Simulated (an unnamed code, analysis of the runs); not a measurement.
# Scatterers in a Rh chain started as a strip of triangles, part 3 of 4

Aim: how strongly do single defects scatter electrons in this chain?

unnamed code; DFT PBE, plane waves, PAW; relaxation of a chain's period (the session's first sound run).

So far. Step 3 (Bands of the perfect wire): At the computed energy nearest the Fermi level there are 2 spin-up and 6 spin-down channels, and the thermal average gives 4.22 G₀. Step 4 (Relaxation of the scattering region): The largest force component on a free atom ends at 0.008 eV/Å, under the limit of 0.03. Pt ends nearest to Rh at 2.54 Å, Rh at 2.54 Å, Rh at 2.57 Å and Rh at 2.58 Å; its sphere holds +0.51 μB.

**5. Transmission between the leads, 18 atoms, defect one Rh replaced by Pt**

This step: DFT PBE, plane waves, PAW; transmission of a junction in a chain (unnamed code).

The cell is now read as a scatterer between two semi-infinite leads, named by two sites one period apart. The scattering states in its self-consistent potential are matched to the leads' states at each energy. One point across is taken, as for a wire in vacuum.

Contents of input.yaml:

```yaml
crystal:
  lattice:
    - [9.0, 0.0, 0.0]
    - [0.0, 7.5, 0.0]
    - [0.0, 0.0, 22.9576588908]
  atoms:
    - { symbol: Rh, position: [0.3815829, 0.5, -1.0e-10], spin: 1.17 }
    - { symbol: Rh, position: [0.6184171, 0.5, 0.0555555559], spin: 1.17 }
    - { symbol: Rh, position: [0.3815829, 0.5, 0.1111111109], spin: 1.17 }
    - { symbol: Rh, position: [0.6184171, 0.5, 0.1666666669], spin: 1.17 }
    - { symbol: Rh, position: [0.3815829, 0.5, 0.2222222219], spin: 1.17 }
    - { symbol: Rh, position: [0.6184171, 0.5, 0.2777777779], spin: 1.17 }
    - { symbol: Rh, position: [0.377081655, 0.5, 0.3322018589], spin: 1.14 }
    - { symbol: Rh, position: [0.6117790563, 0.5, 0.3885534843], spin: 1.15 }
    - { symbol: Pt, position: [0.3673541453, 0.5, 0.4442458644], spin: 0.51 }
    - { symbol: Rh, position: [0.6110147538, 0.5, 0.5001616791], spin: 1.15 }
    - { symbol: Rh, position: [0.3757357332, 0.5, 0.5563721298], spin: 1.13 }
    - { symbol: Rh, position: [0.6166189961, 0.5, 0.6107186492], spin: 1.18 }
    - { symbol: Rh, position: [0.3815829, 0.5, 0.6666666669], spin: 1.17 }
    - { symbol: Rh, position: [0.6184171, 0.5, 0.7222222219], spin: 1.17 }
    - { symbol: Rh, position: [0.3815829, 0.5, 0.7777777779], spin: 1.17 }
    - { symbol: Rh, position: [0.6184171, 0.5, 0.8333333329], spin: 1.17 }
    - { symbol: Rh, position: [0.3815829, 0.5, 0.8888888889], spin: 1.17 }
    - { symbol: Rh, position: [0.6184171, 0.5, 0.9444444444], spin: 1.17 }
magnetization:
  spin_polarized: true
kpoints:
  mp_grid: { grid: [1, 1, 6] }
scf:
  occupations: { method: fermi_dirac, width: 0.05 }
hamiltonian:
  xc: pbe
output:
  transmission:
    e_range: [-2, 2]
    de: 0.035
    kmesh: [1, 1]
    reduced_basis: true
    leads: [[16, 0]]
  dos: { projected: true, e_range: [-4, 3] }
  write_potential: true
  write_density: true
  volumetric_format: npy
```

Run with:

```console
> dft run input.yaml --threads 4 --pin off --max-ram 8192MiB --backend cpu --events-out ev --progress --plain --runs-dir out
```

Numbers of over 12 decimals in the logs are rounded to 6 here.

Log:

```text
[...]
Crystal: 18 atoms, lattice volume = 1549.642 Å³
Basis set: ecut = 420 eV, 30299 PW (Γ)
Bands: 197, of which v1, the nominal top of the filled ones, is band 154 counted from 1 (153 counted from 0)
Symmetry: 2 space group operations
[...]
k-points: 4 of 6 (time reversal used)
[...]
Starting moments: Σ|m| = 20.3 μB on 18 of 18 sites
[...]
SCF iter   1: F=—  HF=-121333.544351 eV  |F-HF|=—  |Δ(HF+E_count)|=         —  Δρ=1.80e-2 (↑1.33e-2 ↓1.80e-2)  dr2=2.12e1  dr2_m=6.27e-1  M=22.521 μB ∫|m|=22.547 μB  β_m=0.30  ethr=3.10e-3  ⟨swp⟩=6.8  Hψ=5921  notcnv=0  defer=72
[...]
SCF iter  14: F=-121327.531607 eV  HF=-121327.531607 eV  |F-HF|=4.46e-8  |Δ(HF+E_count)|=   1.31e-8  Δρ=1.34e-6 (↑3.44e-7 ↓1.34e-6)  dr2=5.42e-8  dr2_m=6.53e-9  M=24.108 μB ∫|m|=24.317 μB  ethr=1.81e-11  ⟨swp⟩=11.5  Hψ=6226  notcnv=0
SCF 1 converged in 14 iterations: F = -121327.531607 eV  dr2 = 5.42e-8
[...]
transmission: 60 of 360 steps passed
transmission: 90 of 360 steps passed
[...]
transmission: 360 of 360 steps passed
WARN: The output density's exchange-correlation potential varies sharply where the density is thin. Do not read a vacuum level from v_tot or v_xc, or from such a field of the output density. On a cell that repeats whose density bears no net charge and no dipole along the vacuum's axis use v_es (v_loc + v_h of the components); under efield.dipole_correction with no amplitude use v_es + v_field, which holds any externa [...]
SCF converged after 14 iterations
Magnetization: 24.1082 μB (165.5541 up, 141.4459 down)
Absolute magnetization: 24.3175 μB (∫|ρ↑−ρ↓|, with the PAW one-centre terms)
[...]
Per-site moments (μB) at R_I (Å): [(1.168327, 1.024632), (1.166582, 1.024632), (1.156295, 1.024632), (1.142563, 1.024632), (1.180941, 1.024632), (1.180623, 1.024632), (1.133999, 1.021750), (1.143615, 1.021750), (0.512358, 1.048179), (1.145726, 1.022895), (1.129068, 1.022895), (1.178852, 1.020833), (1.178371, 1.020833), (1.140218, 1.024632), (1.158154, 1.024632), (1.168230, 1.024632), (1.169159, 1.024632), (1.170707, 1.024632)]
Free energy (F): -121327.531607 eV
[...]
Internal energy: -121327.159142 eV  (E = F + TS)
E sigma→0 (E₀):  -121327.345375 eV
Entropy (-TS):   -0.372465 eV (-20.692 meV/atom)
Fermi energy:    -0.328874 eV
[...]
--- Band table (eV; the first three rows and the last of 8) ---
  k-point 0 ↑: bands = [... 150 lower, -0.9675, -0.9525, -0.9191, -0.9162, -0.8894, -0.8854, -0.8611, -0.8393, ... 39 higher]
  k-point 1 ↑: bands = [... 150 lower, -0.9790, -0.9716, -0.9491, -0.9151, -0.9019, -0.8709, -0.8632, -0.8003, ... 39 higher]
  k-point 2 ↑: bands = [... 150 lower, -1.0042, -0.9812, -0.9769, -0.9440, -0.9119, -0.8951, -0.8530, -0.8102, ... 39 higher]
  k-point 3 ↓: bands = [... 150 lower, -0.1446, -0.1115, -0.0256, -0.0054, 0.0200, 0.0379, 0.0923, 0.0949, ... 39 higher]
--- Transmission ---
  basis      : 595 plane waves across, 30 finite elements along
  points     : 1, standing for a mesh of 1 x 1
[...]
crystal 0  : Rh2, at the sites [16, 0], period 2.5509 Å, over 15.31 Å; its Hamiltonian steps by up to 2.1 meV
[...]
filled         : 3.7 meV under the level at which it is neutral
    channels       : 2.000000e0 up, 6.000000e0 down
[...]
junction   : crystal 0 to crystal 0, -0.64 to 19.77 Å
    transmission   : 1.967276e0 up, 4.562429e0 down
    error estimate : 2.184743e-4 up, 3.950569e-3 down from the reduction of the transverse basis, at the most 1.786094e-2 at 0.695000 eV
    conductance    : 3.9081e14 S/m² at 300 K (3.6273e14 on every other energy)
    error estimate : 7.2 % from the energy spacing and 0.0 % from band edges of the leads and from resonances (wavevectors taken as independent; lower de), 32.3 % from the reduction of the transverse basis, 760.3 % from the steps of its leads' Hamiltonians or their offsets (lay more layers), 0.7 % from the distance to neutral
    resistance     : 2.2715e-4 Ω µm² beyond half of each lead's own
```

Elapsed: 3.4 min, on 4 threads of Intel Xeon 6975P-C (Granite Rapids), shared host; peak memory 6.3 GiB.

This step gave:

```
energy at zero smearing                                       : -121327.3454 eV
total moment                                                  : 24.11 μB
absolute moment                                               : 24.32 μB
transmission at the energy nearest the Fermi level, spin up   : 1.967
transmission at the energy nearest the Fermi level, spin down : 4.562
step of the lead's Hamiltonian                                : 2.1 meV
conductance of the junction                                   : 3.405 G₀
```

The transmission by energy, zero at the Fermi level:

| energy (eV) | spin up | spin down |
| --- | --- | --- |
| -2.000 | 3.71 | 2.70 |
| -1.895 | 4.83 | 3.67 |
| -1.860 | 4.83 | 3.80 |
| -1.790 | 4.64 | 3.80 |
| -1.685 | 3.85 | 3.86 |
| -1.615 | 5.77 | 3.87 |
| -1.510 | 5.81 | 3.88 |
| -1.405 | 5.82 | 3.89 |
| -1.300 | 5.79 | 4.10 |
| -1.195 | 6.57 | 4.35 |
| -1.090 | 5.56 | 4.40 |
| -0.985 | 5.72 | 3.51 |
| -0.915 | 5.79 | 3.51 |
| -0.810 | 5.02 | 3.48 |
| -0.705 | 4.91 | 3.29 |
| -0.670 | 5.39 | 3.96 |
| -0.600 | 4.98 | 4.67 |
| -0.565 | 5.74 | 4.74 |
| -0.495 | 5.24 | 4.72 |
| -0.390 | 4.80 | 4.37 |
| -0.285 | 4.76 | 5.31 |
| -0.250 | 4.72 | 5.31 |
| -0.215 | 4.67 | 5.31 |
| -0.110 | 2.97 | 4.90 |
| -0.005 | 1.97 | 4.56 |
| 0.100 | 1.65 | 3.10 |
| 0.205 | 2.82 | 4.93 |
| 0.310 | 2.86 | 5.05 |
| 0.415 | 2.88 | 4.98 |
| 0.485 | 2.89 | 5.23 |
| 0.590 | 2.90 | 4.28 |
| 0.660 | 2.91 | 3.96 |
| 0.695 | 2.89 | 4.03 |
| 0.800 | 1.93 | 3.80 |
| 0.905 | 1.93 | 3.83 |
| 1.010 | 1.94 | 3.78 |
| 1.115 | 1.94 | 2.88 |
| 1.185 | 1.94 | 2.88 |
| 1.290 | 1.94 | 2.88 |
| 1.395 | 1.95 | 2.87 |
| 1.500 | 1.95 | 2.81 |
| 1.605 | 1.95 | 1.93 |
| 1.710 | 1.95 | 1.94 |
| 1.815 | 1.95 | 1.94 |
| 1.885 | 1.95 | 1.94 |

The open channels of the lead by energy, zero at the Fermi level:

| energy (eV) | spin up | spin down |
| --- | --- | --- |
| -2.000 | 4 | 3 |
| -1.790 | 5 | 4 |
| -1.615 | 6 | 4 |
| -1.405 | 6 | 4 |
| -1.195 | 7 | 5 |
| -0.985 | 6 | 4 |
| -0.810 | 6 | 4 |
| -0.600 | 6 | 6 |
| -0.390 | 5 | 6 |
| -0.215 | 5 | 7 |
| -0.005 | 2 | 6 |
| 0.205 | 3 | 6 |
| 0.415 | 3 | 6 |
| 0.590 | 3 | 5 |
| 0.800 | 2 | 4 |
| 1.010 | 2 | 4 |
| 1.185 | 2 | 3 |
| 1.395 | 2 | 3 |
| 1.605 | 2 | 2 |
| 1.815 | 2 | 2 |

Projected DOS an atom over height of the atomic layer and energy from the Fermi level.  broadened by a Gaussian of 0.15 eV, since few k-points sample the long cell.

Ten even steps from '_' (0.28 states/eV) to '@' (3.64 states/eV), each cell a mean:
```
____________________________________
____________________________________
..............__....................
--======------..------======--==--==
++++++**++++++::++++++**++++++++++++
**************--********************
****##**######==######**##**********
########****%%**%%****##########**##
%%%%####%%%%@@@@@@%%%%####%%%%%%%%%%
########%%####%%####%%##############
****##******++**++******##**********
++++++++++++==##==++++++++++++++++++
==============++====================
====================================
====================================
========------==----================
--------------++--------------------
----::--------++--------::------::--
============------==================
==--======--::::::--================
------------::::::----==------------
--------------++--------------------
```
Columns: height of the atomic layer (Å) from 1.28 to 23.0; rows upwards: energy from the Fermi level (eV) from -3.98 to 1.47.

By hand: the program gives 3.9081 × 10^14 S/m² over the cell's cross-section of 67.50 Å² = 6.750 × 10^-19 m², so one cell conducts 2.638 × 10^-4 S. Divided by G0 = 2e²/h = 7.748 × 10^-5 S this is 3.40 G0, a resistance of 3.79 kΩ.

The conductance is 3.40 G₀, with 2 spin-up and 6 spin-down channels open in the lead. The lead's Hamiltonian steps by 2.1 meV, which the program lets pass, though it counts in the error estimate. The largest term of the program's error estimate is 760 %.

**6. Conductance and thermopower from T(E), 18 atoms**

This step: Landauer integrals over the computed T(E), interpolated linearly between its energies (analysis of the runs above).

Conductance and thermopower are moments of T(E) over the thermal window; sliding the window along E stands for a gate that leaves T(E) rigid.

This step gave:

```yaml
conductance_at_300_k_interpolated_from_t_e: 3.383 G₀
thermopower_at_300_k: 13.82 μV/K
lorenz_number_over_l0: 1.011
spin_polarisation_of_the_transmission: -39.65 %
```

T(E) held rigid; rough near sharp steps of T(E). Table of conductance at 300 K by shift of the leads' level:

shift of the leads' level (eV), conductance at 300 K (G₀) and a bar from the least value:
```
    -1.65       4.45 ######################
    -1.55       4.82 #########################
    -1.40       4.85 ##########################
    -1.30       4.98 ###########################
    -1.20       5.35 ##############################
    -1.10       5.12 ############################
    -0.95       4.64 ########################
    -0.85       4.43 ######################
    -0.75       3.90 #################
    -0.65       4.67 ########################
    -0.50       4.98 ###########################
    -0.40       4.71 ########################
    -0.30       4.95 ##########################
    -0.15       4.35 #####################
    -0.05       3.72 ################
     0.05       3.08 ##########
     0.15       3.21 ###########
     0.30       3.94 ##################
     0.40       3.96 ##################
     0.50       3.94 ##################
     0.65       3.44 #############
     0.75       2.96 #########
     0.85       2.88 ########
     0.95       2.85 ########
     1.10       2.44 ####
     1.20       2.41 ####
     1.30       2.41 ####
     1.40       2.40 ####
     1.55       2.18 ##
     1.65       1.96
```

T(E) held rigid; rough near sharp steps of T(E). Table of thermopower at 300 K by shift of the leads' level:

shift of the leads' level (eV), thermopower at 300 K (μV/K) and a bar from the least value:
```
    -1.65      -11.4 ######
    -1.55       -1.6 ################
    -1.40       -0.7 ################
    -1.30       -4.1 #############
    -1.20       -2.1 ###############
    -1.10        6.7 #######################
    -0.95        1.4 ##################
    -0.85        8.3 #########################
    -0.75       -2.7 ##############
    -0.65      -10.9 #######
    -0.50        4.6 #####################
    -0.40       -0.5 #################
    -0.30       -1.9 ###############
    -0.15       13.9 ##############################
    -0.05       11.9 ############################
     0.05       11.5 ############################
     0.15      -18.1 
     0.30       -1.5 ################
     0.40       -0.8 ################
     0.50        4.5 #####################
     0.65        7.4 ########################
     0.75        8.2 #########################
     0.85        0.2 #################
     0.95        3.0 ####################
     1.10        3.6 ####################
     1.20        0.1 #################
     1.30        0.1 #################
     1.40        0.7 ##################
     1.55       11.2 ###########################
     1.65        2.5 ###################
```

The two levels move by half the bias each and T(E) is held rigid. Table of current from the zero-bias T(E) by bias:

```
bias (V)  current from the zero-bias T(E) (μA)
   0.000                                     0
   0.100                                  26.3
   0.200                                  52.7
   0.300                                  80.5
   0.400                                   112
   0.500                                   145
   0.600                                   180
   0.700                                   214
   0.800                                   248
   0.900                                   281
   1.000                                   316
   1.100                                   350
   1.200                                   384
   1.300                                   416
   1.400                                   446
   1.500                                   474
   1.600                                   500
   1.700                                   528
   1.800                                   557
   1.900                                   586
   2.000                                   615
```

By hand, Mott's formula: S = −(π²k²T/3e) d ln T/dE, and π²k²T/3e = 7.33 μV/K × eV at 300 K. The computed T is 7.79 at -0.075 eV and 6.14 at +0.065 eV (both spins added), so d ln T/dE ≈ -1.70 per eV and S ≈ 12.5 μV/K, against 13.8 from the integrals.

The thermopower is 13.8 μV/K. The Lorenz ratio is 1.01, where the Wiedemann-Franz law gives 1. Moving the level by up to 0.1 eV either way gives -2.8 to 14 μV/K.

[end of part 3 of 4]

[Logs are printed without paths, hosts, clocks, repeated set-up lines and the standing remarks that a program may print on its own settings, such as how far it seeks lower states.]

[Hosts, paths, dates, database ids (printed as entryN), source tags and the programs' standing remarks are cut or masked in the printed files.]
